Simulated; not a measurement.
**SnPb (model cell, started as rocksalt type): a soft mode frozen in**

Wanted: the energy along a soft mode of SnPb (model cell, started as rocksalt type) and the structure at the end.

Program: an electronic-structure code. Level of theory: DFT PBEsol, scalar-relativistic, plane waves, PAW; PAW set soft_1. Results are calculated unless marked as measured.

The structure was built from a prototype and need not be the compound's stable phase.

## 1. Starting point

Symmetry: Fm-3m, No. 225, cubic system. Conventional cell: a = 6.222 Å, b = 6.222 Å, c = 6.222 Å, α = 90.00°, β = 90.00°, γ = 90.00°. Nearest to Pb lie 6 Sn at 3.11 Å. Nearest to Sn lie 6 Pb at 3.11 Å. Farther neighbours are not listed.

## 2. The dispersion

The cell comes from relaxations at this level that are not shown. Stability and thermal properties need the whole zone. Linear response on a 4×4×4 q mesh gives force constants as far as a supercell of that size would.

Input file input.yaml:

```yaml
crystal:
  lattice:
    - [0.0, 3.1111967091, 3.1111967091]
    - [3.1111967091, 0.0, 3.1111967091]
    - [3.1111967091, 3.1111967091, 0.0]
  atoms:
    - { symbol: Pb, position: [0.0, 0.0, 0.0] }
    - { symbol: Sn, position: [0.5, 0.5, 0.5] }
kpoints:
  mp_grid: { grid: [12, 12, 12] }
hamiltonian:
  xc: pbesol
  pseudopotentials: { kind: paw, paw: { folder: soft_1 }, xc_functional: pbe }
scf:
  occupations: { method: methfessel_paxton, width: 0.2 }
output:
  eigenvalues: true
phonons:
  method: dfpt
  qmesh: [4, 4, 4]
  temperatures: { t_max: 1000, t_step: 50 }
  qpath:
    path:
      - [[0.0, 0.0, 0.0], [0.5, 0.0, 0.5], [0.625, 0.25, 0.625]]
      - [[0.375, 0.375, 0.75], [0.0, 0.0, 0.0], [0.5, 0.5, 0.5], [0.5, 0.25, 0.75], [0.5, 0.0, 0.5]]
    npoints: 10
```

On the command line:

```sh
> dft run input.yaml --threads 4 --pin off --max-ram 10240MiB --backend cpu --events-out ev --progress --plain --runs-dir out
```

Numbers of over 12 decimals in the logs are rounded to 6 here.

Output:

```text
Engine: dft, aarch64-unknown-linux-gnu
Pseudopotentials: kind: paw
Pseudopotential: Pb, paw, valence charge 14, recommended cutoff 420 eV (normal), soft_1/Pb.paw
Pseudopotential: Sn, paw, valence charge 14, recommended cutoff 420 eV (normal), soft_1/Sn.paw
Functional definition: PBEsol
  exchange = pbesol_x
  correlation = pbesol_c
Crystal: 2 atoms, lattice volume = 60.230 Å³
Basis set: ecut = 420 eV, 1243 PW (Γ), exchange–correlation on 60×60×60 points (8 copies of the dense FFT grid, shifted against one another)
Bands: 18, of which v1, the nominal top of the filled ones, is band 14 counted from 1 (13 counted from 0)
Symmetry: 48 space group operations
k-points: 72 of 1728
Non-local potential: Pb, projectors of the file, l = 0: 2, l = 1: 2, l = 2: 2, l = 3: 1
Non-local potential: Sn, projectors of the file, l = 0: 2, l = 1: 2, l = 2: 2, l = 3: 1
PAW form: soft (Blöchl's): semilocal exchange-correlation on the pseudo side does not see the compensation charge
PAW frozen core: Pb, regenerated for the run's functional, and the local potential with it (the file was generated under x = pbe(κ = 0.804, μ = 0.219515), c = pbe(β = 0.066725))
PAW frozen core: Sn, regenerated for the run's functional, and the local potential with it (the file was generated under x = pbe(κ = 0.804, μ = 0.219515), c = pbe(β = 0.066725))
PAW one-centre angular grid: Pb, 590 points (default); XC on 64 Gauss nodes
PAW one-centre angular grid: Sn, 590 points (default); XC on 64 Gauss nodes
Initial density: superposition of atomic densities (chi_scale 0.1, normalization cell, long waves kept (reshape's long-wave potential 0.00 eV rms))
Initial wavefunctions: pseudopotential atomic-orbital guess
Functional: x = pbesol(κ = 0.804, μ = 0.123457), c = pbesol(β = 0.046)
SCF iter   1: F=—  HF=-17706.917297 eV  |F-HF|=—  |Δ(HF+E_count)|=         —  Δρ=2.06e-2  dr2=5.05e-1  ethr=3.10e-3  ⟨swp⟩=5.8  Hψ=6900  notcnv=0
preconditioner: auto → Kerker (q_TF=auto, 2.401 Å⁻¹)  [metal: Δε(μ)=0.040 eV  Ē_g=18.426 eV  σ=0.200 eV  W_gap=0.17  n_scr=14 (ndim 8)  ℏωp=25.3 eV  f_vac=0.000  D(μ)=1.49/eV (n_scr^D=14)]
SCF iter   2: F=—  HF=-17706.778588 eV  |F-HF|=—  |Δ(HF+E_count)|=   1.39e-1  S|Δr|=    0.00e0  Δρ=1.15e-2  dr2=1.61e-1  ethr=1.80e-3  ⟨swp⟩=2.0  Hψ=2112  notcnv=0  defer=3
SCF iter   3: F=—  HF=-17706.726278 eV  |F-HF|=—  |Δ(HF+E_count)|=   5.23e-2  S|Δr|=    0.00e0  Δρ=2.74e-3  dr2=7.31e-3  ethr=5.73e-4  ⟨swp⟩=2.2  Hψ=2174  notcnv=0  defer=3
SCF iter   4: F=—  HF=-17706.724510 eV  |F-HF|=—  |Δ(HF+E_count)|=   1.77e-3  S|Δr|=    0.00e0  Δρ=2.98e-4  dr2=4.81e-5  ethr=2.61e-5  ⟨swp⟩=2.9  Hψ=2021  notcnv=0  defer=3
SCF iter   5: F=—  HF=-17706.724526 eV  |F-HF|=—  |Δ(HF+E_count)|=   1.62e-5  S|Δr|=    0.00e0  Δρ=1.32e-4  dr2=1.27e-5  ethr=1.72e-7  ⟨swp⟩=2.0  Hψ=2284  notcnv=0  defer=3
SCF iter   6: F=—  HF=-17706.724536 eV  |F-HF|=—  |Δ(HF+E_count)|=   1.01e-5  S|Δr|=    0.00e0  Δρ=4.80e-5  dr2=1.98e-6  ethr=4.54e-8  ⟨swp⟩=2.8  Hψ=1904  notcnv=0  defer=3
SCF iter   7: F=—  HF=-17706.724535 eV  |F-HF|=—  |Δ(HF+E_count)|=   1.67e-6  S|Δr|=    0.00e0  Δρ=1.22e-5  dr2=1.21e-7  ethr=7.06e-9  ⟨swp⟩=2.0  Hψ=1533  notcnv=0  defer=5
SCF iter   8: F=—  HF=-17706.724535 eV  |F-HF|=—  |Δ(HF+E_count)|=   2.44e-9  S|Δr|=    0.00e0  Δρ=2.13e-6  dr2=3.98e-9  ethr=4.33e-10  ⟨swp⟩=2.0  Hψ=1806  notcnv=0  defer=5
SCF iter   9: F=—  HF=-17706.724535 eV  |F-HF|=—  |Δ(HF+E_count)|=  2.33e-10  S|Δr|=    0.00e0  Δρ=5.93e-7  dr2=1.75e-10  ethr=1.42e-11  ⟨swp⟩=2.1  Hψ=1923  notcnv=0  defer=5
SCF iter  10: F=-17706.724535 eV  HF=-17706.724535 eV  |F-HF|=3.64e-12  |Δ(HF+E_count)|=  2.91e-11  S|Δr|=    0.00e0  Δρ=7.85e-8  dr2=3.63e-12  ethr=1.00e-12  ⟨swp⟩=5.6  Hψ=6959  notcnv=0
SCF 1 converged in 10 iterations: F = -17706.724535 eV  dr2 = 3.63e-12
  greatest PAW one-centre occupation: 0.991 electrons in one spin orbital (limit 2), on the Sn atom at site 1 (counted from 0), in its partial waves of l = 2
Initial density: read from a saved state, or passed on in memory by an earlier SCF of this step, an earlier step, the calling program or the single point that the run made first
iter 1 solved again at ethr=1.80e-7 eV; its pass at ethr=3.10e-3 eV (dr2=5.03e-5 eV) is discarded
SCF iter   1: F=—  HF=-17706.724534 eV  |F-HF|=—  |Δ(HF+E_count)|=         —  Δρ=1.19e-6  dr2=5.10e-10  ethr=1.80e-7  ⟨swp⟩=3.3  Hψ=10554  notcnv=0
eigensolver tolerance schedule: the retry pair's looser diagonalisation over-reported the residual by 98710.80 of it (diagonalisation noise at an unbounded share of the residual, at the tolerance the schedule requests for it); recorded, not acted on — ethr = c·dr2/N_el stays at c = 1.0e-1
preconditioner: auto → Kerker (q_TF=auto, 2.401 Å⁻¹)  [metal: Δε(μ)=0.024 eV  Ē_g=18.638 eV  σ=0.200 eV  W_gap=0.10  n_scr=14 (ndim 8)  ℏωp=25.3 eV  f_vac=0.000  D(μ)=1.51/eV (n_scr^D=14)]
SCF iter   2: F=—  HF=-17706.724535 eV  |F-HF|=—  |Δ(HF+E_count)|=   5.03e-7  S|Δr|=    0.00e0  Δρ=6.96e-7  dr2=1.85e-10  ethr=1.82e-12  ⟨swp⟩=3.8  Hψ=3495  notcnv=0
SCF iter   3: F=—  HF=-17706.724535 eV  |F-HF|=—  |Δ(HF+E_count)|=  1.09e-10  S|Δr|=    0.00e0  Δρ=4.24e-7  dr2=6.52e-11  ethr=1.00e-12  ⟨swp⟩=2.0  Hψ=2149  notcnv=0
SCF iter   4: F=—  HF=-17706.724535 eV  |F-HF|=—  |Δ(HF+E_count)|=  4.00e-11  S|Δr|=    0.00e0  Δρ=1.94e-7  dr2=1.30e-11  ethr=1.00e-12  ⟨swp⟩=1.0  Hψ=1296  notcnv=0
SCF iter   5: F=-17706.724535 eV  HF=-17706.724535 eV  |F-HF|=3.64e-12  |Δ(HF+E_count)|=  3.64e-12  S|Δr|=    0.00e0  Δρ=7.30e-8  dr2=1.74e-12  ethr=1.00e-12  ⟨swp⟩=3.0  Hψ=3202  notcnv=0
SCF 2 converged in 5 iterations: F = -17706.724535 eV  dr2 = 1.74e-12
phonons: the bands overlap, so this run is a metal and interpolates without the dipole-dipole term. If the crystal is really an insulator or semiconductor, its LO-TO splitting is missing
NSCF: frozen V_eff on 72 k-points
WARN: eigensolver did not converge in 2 slots of this pass, the one above among them; of largest residual over every band (k=28): 1 band(s) unlocked (lowest unlocked band 17, counted from 0; max residual 9.47e-6 eV among the unlocked bands, 9.47e-6 eV over every band); of lowest unlocked band (k=28): band 17
NSCF: frozen V_eff on 163 k-points
DFPT response loops at q = (0, 0, 0) (fractional): preconditioner auto → Kerker (q_TF=auto, 2.401 Å⁻¹) (partly filled bands, converged f_vac=0.000); β = 1.00, the filter's whole step (`scf.mixing.beta` (0.50) is not read by the response loops under this deck's `scf.mixing.preconditioner`; to damp them name `kerker` or `kerker_dos`, under which they read `scf.mixing.beta`, and type it under 1.00, their step now; both keys bind the ground state too); Broyden in place of MSR1
NSCF: frozen V_eff on 1872 k-points
DFPT response loops at q = (0, 0, 0.25) (fractional): mixed as the last ones told, above
NSCF: frozen V_eff on 952 k-points
DFPT response loops at q = (0, 0, -0.5) (fractional): mixed as the last ones told, above
NSCF: frozen V_eff on 1020 k-points
DFPT response loops at q = (0, 0.25, 0.25) (fractional): mixed as the last ones told, above
NSCF: frozen V_eff on 3456 k-points
DFPT response loops at q = (0, 0.25, -0.5) (fractional): mixed as the last ones told, above
NSCF: frozen V_eff on 1872 k-points
DFPT response loops at q = (0, 0.25, -0.25) (fractional): mixed as the last ones told, above
NSCF: frozen V_eff on 560 k-points
DFPT response loops at q = (0, -0.5, -0.5) (fractional): mixed as the last ones told, above
NSCF: frozen V_eff on 1020 k-points
DFPT response loops at q = (0.25, -0.5, -0.25) (fractional): mixed as the last ones told, above
SCF converged after 10 iterations
Stability not checked: this state was not tested for a lower state beside it, because cold or Methfessel-Paxton smearing, or corrected tetrahedra, fill the levels in a way that the test cannot read (fill_not_monotonic; see scf.lower_state_search)
Free energy (F): -17706.724535 eV
Harris-Foulkes:  -17706.724535 eV  (|F-HF|=3.64e-12)
Internal energy: -17706.721402 eV  (E = F + TS)
E sigma→0 (E₀):  -17706.723751 eV
Entropy (-TS):   -0.003133 eV (-1.567 meV/atom)
Fermi energy:    9.954680 eV
--- Per-component energies (eV) ---
  E_band       = -139.186994
  E_kinetic    = 462.096861
  E_local      = -2121.160368  (includes V_loc(G=0)·N_el)
  E_nonlocal   = 454.710570
  E_hartree    = 939.841341
  E_xc         = -328.302720
  E_vxc        = -217.894292  (∫ρ·V_xc dr)
  E_paw        = -14540.392289  (= ΣΔE_a)
  E_vpaw       = -596.622679  (= ΣTr[D̂ρ^β])
  E_aug_tail   = 0.000279  (compensation charges beyond the density's cutoff)
  E_ewald      = -2573.862086
  E_core_change = 0.347010  (= ΣΔE_core)
  E_smearing   = -0.003133  (= −TS)
  E_closure    = -0.000000  (closes the sum)
  Σ components = -17706.724535   (vs F -17706.724535, Δ=0.00e0)
--- Band table (eV; the first three rows and the last of 72) ---
  k-point 0: bands = [... 10 lower, -1.3110, 7.7288, 10.1618, 10.1618, 10.1618, 15.2250, 15.2250, 15.2250]
  k-point 1: bands = [... 10 lower, -1.2312, 7.2164, 10.1793, 10.1793, 10.4861, 14.8605, 14.8744, 14.8744]
  k-point 2: bands = [... 10 lower, -0.9926, 6.1614, 10.2396, 10.2396, 10.9705, 14.1229, 14.1229, 14.1301]
  k-point 71: bands = [... 10 lower, 1.7927, 3.3008, 6.4493, 6.4493, 11.9921, 12.3997, 16.1865, 16.1865]
--- Phonons (Γ-DFPT): 2 representative perturbations + reference (Σ response iterations 6) ---
  ASR residual: 9.106e-6 → 0.000e0 eV/Å²; symmetrization residual: 6.923e-5 eV/Å²
  ASR residual per site (eV/Å²): 2.43e-6 9.11e-6
  Γ frequencies (cm⁻¹): 0.00 0.00 0.00 109.02 109.02 109.02
--- Phonons (arbitrary-q DFPT): 8 irreducible q on the 4×4×4 mesh ---
  q = [0.0000, 0.0000, 0.0000] (star 1, of the zone-centre solve; hermiticity 4.20e-5, symmetrization 6.99e-12): -0.00 0.00 0.00 109.02 109.02 109.02
  q = [0.0000, 0.0000, 0.2500] (star 8, 2 solved perturbations on 936 of 1728 k-point pairs; hermiticity 9.06e-6, symmetrization 4.30e-12): 38.97 38.97 48.75 65.77 82.73 82.73
  q = [0.0000, 0.0000, -0.5000] (star 4, 2 solved perturbations on 476 of 1728 k-point pairs; hermiticity 4.15e-13, symmetrization 7.45e-12): 61.76 61.76 71.08 78.92 78.92 94.58
  q = [0.0000, 0.2500, 0.2500] (star 6, 4 solved perturbations in 1608 linear systems a pass and spin channel, the states on 510 of 1728 k-point pairs; hermiticity 4.70e-5, symmetrization 8.84e-13): -13.98 -13.98 60.14 86.63 104.02 104.02
  q = [0.0000, 0.2500, -0.5000] (star 24, 4 solved perturbations in 5328 linear systems a pass and spin channel, the states on 1728 of 1728 k-point pairs; hermiticity 8.00e-6, symmetrization 2.37e-12): 34.66 36.20 42.17 94.05 96.27 103.70
  q = [0.0000, 0.2500, -0.2500] (star 12, 4 solved perturbations in 2892 linear systems a pass and spin channel, the states on 936 of 1728 k-point pairs; hermiticity 3.75e-5, symmetrization 4.08e-12): -16.12 52.75 65.42 77.70 86.09 104.17
  q = [0.0000, -0.5000, -0.5000] (star 3, 4 solved perturbations in 886 linear systems a pass and spin channel, the states on 280 of 1728 k-point pairs; hermiticity 3.61e-5, symmetrization 1.59e-12): -25.37 -22.89 -22.89 110.20 110.20 112.27
  q = [0.2500, -0.5000, -0.2500] (star 6, 4 solved perturbations in 1544 linear systems a pass and spin channel, the states on 510 of 1728 k-point pairs; hermiticity 2.58e-5, symmetrization 1.69e-12): -20.56 -20.56 65.88 84.59 109.23 109.23
  sum rule: each row above includes the acoustic sum rule's correction from the zone centre's row sums; it moved no ω² by more than (0.14 cm⁻¹)²
  mesh force constants: q→R imaginary residual 9.26e-18; ASR residual 9.106e-6 → 0.000e0 eV/Å²; symmetrization residual 2.220e-15 eV/Å²
  interpolated dispersion: 62 rows × 6 modes
  density of states and harmonic sums: on the 20×20×20 q-mesh, interpolated from the force constants of a 4×4×4 supercell (no non-analytic term)
  largest difference from the sums on the solved wave vectors: F 5.39e-2 eV, S 6.38e-5 and C_V 1.01e-5 eV/K
  zero-point energy: 0.023874 eV/cell   skipped modes (ω ≤ 0): 188, of them read as no rigid motion or as one in doubt: 185 (6.349e-1 modes/cell left out, lowest -26.18 cm⁻¹)   left out of the sums: 1.06e-1 of the cell's modes: C_V's classical limit lies that fraction below 3 k_B per atom; for a crystal, a wire or a layer, F and S can be off by more, and a phonons.interpolated_qmesh denser along its periods is the remedy for the sampling
```

Run time: 6.9 min. Hardware: 4 threads of Arm Neoverse V1, shared host; peak memory 4.1 GiB; 27 min of CPU time.

Reading the cycles: dr2 is the Hartree energy of the density residual (eV), the measure of convergence; HF is the Harris–Foulkes estimate of the energy, which meets the free energy F at convergence.

This step gave:

* volume per atom: 30.11 Å³
* gap on the k-mesh: 0 eV
* sum-rule residual before enforcement: 9.11e-6 eV/Å²
* lowest frequency on the path: -26.27 cm⁻¹
* point group: m-3m
* highest frequency on the path or at a solved wavevector: 112.9 cm⁻¹
* highest optical mode at the zone centre (no LO-TO term): 109.0 cm⁻¹
* lowest optical zone-centre mode: 109.0 cm⁻¹
* lowest mode on the q mesh (acoustic modes at Γ apart): -25.37 cm⁻¹

Frequencies (cm⁻¹) solved at each irreducible wavevector; negative means imaginary. Frequencies by wavevector, by row:

```tsv
q in reciprocal lattice units	star	mode 1	mode 2	mode 3	mode 4	mode 5	mode 6
0 0 0	1	0	0	0	109	109	109
0 0 0.25	8	39	39	48.8	65.8	82.7	82.7
0 0 -0.5	4	61.8	61.8	71.1	78.9	78.9	94.6
0 0.25 0.25	6	-14	-14	60.1	86.6	104	104
0 0.25 -0.5	24	34.7	36.2	42.2	94	96.3	103.7
0 0.25 -0.25	12	-16.1	52.8	65.4	77.7	86.1	104.2
0 -0.5 -0.5	3	-25.4	-22.9	-22.9	110.2	110.2	112.3
0.25 -0.5 -0.25	6	-20.6	-20.6	65.9	84.6	109.2	109.2
```

Interpolated from a 4×4×4 q mesh. The phonon branches at the labelled points (cm⁻¹):

```tsv
point	branch 1	branch 2	branch 3	branch 4	branch 5	branch 6
Γ	0	0	0	109	109	109
halfway	-14	-14	60	87	104	104
X	-25	-23	-23	110	110	112
halfway	-26	3	9	105	106	112
U	-26	34	45	94	97	113
jump to K	-26	34	45	94	97	113
halfway	-16	56	58	74	75	95
Γ	0	0	0	109	109	109
halfway	39	39	49	66	83	83
L	62	62	71	79	79	95
halfway	38	38	64	82	100	100
W	-21	-21	66	85	109	109
halfway	-25	-24	40	98	107	112
X	-25	-23	-23	110	110	112
```

The phonon branches as a text plot (rows in cm⁻¹):

```
    110 |**     *************         ***                ********
    104 | **   * ***   **    **     **  **             **   ***
     98 |   ***         ***    *  ***    **         ***
     93 |  *    *         ***   *****           *****       **
     87 |   *  *           * **           **   *   *     ***
     81 |    **             **** ***        *    ********
     75 |                      **          * ****
     69 |                        *           *  ****
     64 |                   ****            *  ***  ********
     58 |    ****          *   **             **  **        *
     52 |   *                **  *           **     *
     46 |        *        * *    *          **       *       *
     40 |                * *      **       **         *
     35 |  *      **      *       **
     29 |               **          *     **           *      *
     23 |               *           *     *
     17 | *                              *              *
     11 |              *             *  **
      6 |              *                *
      0 |*                            **
     -6 | *                          *
    -12 |  *****    *               *                          *
    -18 |       *           ********                     *
    -23 |        ***********                              *******
         Γ           X  U|K            Γ         L        W     X
```

Symmetry leaves 8 wavevectors to solve. The lowest mode among them, the acoustic zeros apart, lies at q = (0, -0.5, -0.5) and is imaginary, 25.4i cm⁻¹, so the energy falls along it.

## 3. The mode frozen in, largest atomic shift 0 Å

The mode followed lies at q = (0, -0.5, -0.5) with frequency 22.9i cm⁻¹ and is 2-fold degenerate, one of the unstable modes though not the softest. At small amplitude the distorted cell has space group no. 59 by a symmetry search on the positions. The undistorted cell that holds it gives the zero of energy on the same k mesh.

System of this step: SnPb (model cell, started as rocksalt type). Symmetry: Fm-3m, No. 225, cubic system. The conventional cell has a = 6.222 Å, b = 6.222 Å, c = 6.222 Å, α = 90.00°, β = 90.00°, γ = 90.00°. Nearest to Pb lie 6 Sn at 3.11 Å. Nearest to Sn lie 6 Pb at 3.11 Å. Farther neighbours are not listed.

input.yaml, the sections that differ from step 2:

```yaml
crystal:
  lattice:
    - [0.0, -3.1111967091, -3.1111967091]
    - [0.0, 3.1111967091, -3.1111967091]
    - [6.2223934182, 0.0, 0.0]
  atoms:
    - { symbol: Pb, position: [0.5, 0.5, 0.5] }
    - { symbol: Pb, position: [0.0, 0.0, 0.0] }
    - { symbol: Sn, position: [0.5, 0.5, 0.0] }
    - { symbol: Sn, position: [0.0, 0.0, 0.5] }
kpoints:
  mp_grid: { grid: [10, 10, 8] }
output:
  forces: true
  stress: true
  eigenvalues: true
# hamiltonian, scf: as in step 2
# phonons: removed
```

Output:

```text
[...]
Crystal: 4 atoms, lattice volume = 120.460 Å³
Basis set: ecut = 420 eV, 2405 PW (Γ), exchange–correlation on 60×60×90 points (8 copies of the dense FFT grid, shifted against one another)
Bands: 34, of which v1, the nominal top of the filled ones, is band 28 counted from 1 (27 counted from 0)
Symmetry: 32 space group operations
[...]
k-points: 105 of 800
[...]
k-point 0: bands = [... 24 lower, 7.7288, 7.8844, 7.8844, 10.1598, 10.1627, 10.1627, 13.1196, 15.2250, ... 2 higher]
  k-point 1: bands = [... 24 lower, 7.3606, 7.9474, 7.9474, 10.0304, 10.0304, 10.6883, 13.1702, 14.3999, ... 2 higher]
  k-point 2: bands = [... 24 lower, 6.8888, 8.1327, 8.1327, 9.6906, 9.6906, 11.8070, 12.8820, 13.3221, ... 2 higher]
  k-point 104: bands = [... 24 lower, 6.4501, 6.4501, 6.4501, 6.4501, 11.9902, 11.9902, 12.3998, 12.3998, ... 2 higher]
[key lines of the parts left out:]
SCF converged after 8 iterations
Free energy (F): -35413.448681 eV
Fermi energy:    9.953145 eV
P = ⅓ Tr σ = 0.0326 GPa (0.326 kbar)
```

Elapsed: 6.6 s, on 4 threads; peak memory 0.6 GiB.

Numbers from this step:

```yaml
pressure: 0.03259 GPa
energy_from_the_undistorted_cell: 0 meV/atom
```

The run ends at a pressure of 0.03 GPa.

## 4. The mode frozen in, largest atomic shift 0.6 Å

The atoms are moved along the unstable eigenvector, the largest shift by 0.6 Å, with the cell fixed.

input.yaml, the sections that differ from step 3:

```yaml
crystal:
  lattice:
    - [0.0, -3.1111967091, -3.1111967091]
    - [0.0, 3.1111967091, -3.1111967091]
    - [6.2223934182, 0.0, 0.0]
  atoms:
    - { symbol: Pb, position: [0.6336840315, 0.5, 0.5] }
    - { symbol: Pb, position: [-0.1336840315, 0.0, 0.0] }
    - { symbol: Sn, position: [0.3636331584, 0.5, 0.0] }
    - { symbol: Sn, position: [0.1363668416, 0.0, 0.5] }
# kpoints, hamiltonian, scf, output: as in step 3
```

Output:

```text
[...]
Crystal: 4 atoms, lattice volume = 120.460 Å³
Basis set: ecut = 420 eV, 2405 PW (Γ), exchange–correlation on 60×60×90 points (8 copies of the dense FFT grid, shifted against one another)
Bands: 34, of which v1, the nominal top of the filled ones, is band 28 counted from 1 (27 counted from 0)
Symmetry: 8 space group operations
[...]
k-points: 180 of 800
[...]
k-point 0: bands = [... 24 lower, 6.4701, 7.9054, 9.0027, 9.4531, 10.1806, 11.4889, 13.9355, 14.0395, ... 2 higher]
  k-point 1: bands = [... 24 lower, 6.4453, 7.9677, 8.9609, 9.2160, 10.0469, 11.8458, 13.4382, 14.1743, ... 2 higher]
  k-point 2: bands = [... 24 lower, 6.9645, 8.1512, 8.8379, 8.8478, 9.7047, 12.3824, 12.8048, 13.1005, ... 2 higher]
  k-point 179: bands = [... 24 lower, 6.2035, 6.2035, 6.2086, 6.2086, 12.0975, 12.0975, 12.4913, 12.4913, ... 2 higher]
[key lines of the parts left out:]
SCF converged after 8 iterations
Free energy (F): -35413.529678 eV
Fermi energy:    10.033788 eV
P = ⅓ Tr σ = -0.8048 GPa (-8.048 kbar)
```

Wall time 12 s (4 threads); peak memory 0.76 GiB.

This step gave:

* pressure: -0.8048 GPa
* energy from the undistorted cell: -20.25 meV/atom

The energy, extrapolated to zero smearing, is -20.25 meV/atom against the undistorted cell.

The run ends at a pressure of -0.80 GPa, with forces up to 0.025 eV/Å.

[end of part 1 of 3]

[Logs are printed without paths, hosts, clocks, repeated set-up lines and the standing remarks that a program may print on its own settings, such as how far it seeks lower states.]

[Hosts, paths, dates, database ids (printed as entryN), source tags and the programs' standing remarks are cut or masked in the printed files.]
